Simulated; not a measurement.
Rows from a G0W0 calculation on Zr2CO2/Zr2CO2 (MXene bilayer) (G0W0 on LDA, plane waves, PAW; PAW set soft_1; 6×6×1 mesh, 164 empty bands, screening to 30 eV, PAW set soft_1 files), in eV. Spin-orbit coupling is left out.

```
row                       k  band   start       Σx  Σc at the solution      Vxc
  A                       Γ    c1  -3.712  -11.095              -4.482  -17.067
  B                       Γ    v1  -5.523  -18.767               2.208  -17.145
  C  (0.000, -0.500, 0.000)    c2  -4.553  -12.725              -3.275  -17.194
  D  (0.000, -0.500, 0.000)    v2  -6.560  -18.931               2.578  -16.846
  E  (0.000, -0.500, 0.000)    c1  -4.653  -12.358              -3.294  -16.833
  F  (0.000, -0.500, 0.000)    v1  -6.556  -18.954               2.582  -16.864
```

Q: Work out each quasiparticle level and how far it moved.

The quasiparticle equation reads E = start + Σx + Σc(E) − Vxc.

```
row  E (eV)  shift (eV)
  A  -2.222      +1.490
  B  -4.937      +0.586
  C  -3.359      +1.195
  D  -6.068      +0.493
  E  -3.472      +1.181
  F  -6.064      +0.493
```

Limits: not at the basis limit; coarse mesh for a sheet; no spin-orbit coupling.

Measured cost of this study's runs, whether or not they are used above (Zr2CO2, 10 atoms, cutoff 420 eV), all on 8 threads of Arm Neoverse V2, shared host:

| run | level | k-mesh | empty bands | screening cutoff | frequencies | runs | wall time |
| --- | --- | --- | --- | --- | --- | --- | --- |
| cell relaxation | LDA | 9×9×1 | – | – | – | 3 | 30 to 42 s each |
| SCF and bands | LDA | 6×6×1 | – | – | – | 3 | 4.3 to 7.2 s each |
| SCF | LDA | 12×12×1 | – | – | – | 3 | 5 to 7.7 s each |
| G0W0 | LDA | 6×6×1 | 392 | 55 eV | contour deformation | 1 | 3.2 min |
| SCF and bands | HSE06 | 6×6×1 | – | – | – | 3 | 64 to 78 s each |
| SCF and bands | LDA, spin-orbit | 6×6×1 | – | – | – | 3 | 18 to 28 s each |
| G0W0 | LDA | 6×6×1 | 157 | 30 eV | contour deformation | 1 | 46 s |
| G0W0 | HSE06 | 6×6×1 | 182 | 33 eV | contour deformation | 1 | 3.8 min |
| G0W0 | LDA | 6×6×1 | 388 | 55 eV | contour deformation | 1 | 1.8 min |
| G0W0 | LDA | 6×6×1 | 156 | 30 eV | contour deformation | 1 | 36 s |
| G0W0 | LDA | 6×6×1 | 408 | 55 eV | contour deformation | 1 | 3.4 min |
| G0W0 | LDA | 6×6×1 | 164 | 30 eV | contour deformation | 1 | 49 s |

[Paths, hosts, dates, memory and timing lines, banners, echoed tables and standing remarks are left out of the program output.]

[Logs are printed without paths, hosts, clocks, repeated set-up lines and the standing remarks that a program may print on its own settings, such as how far it seeks lower states.]

[Runs of the session that timed out or met a known fault of the program may be left out.]

[Cells called generated may have been cut or substituted from an entry of the Crystallography Open Database or the Materials Project.]

[Hosts, paths, dates, database ids (printed as entryN), source tags and the programs' standing remarks are cut or masked in the printed files.]
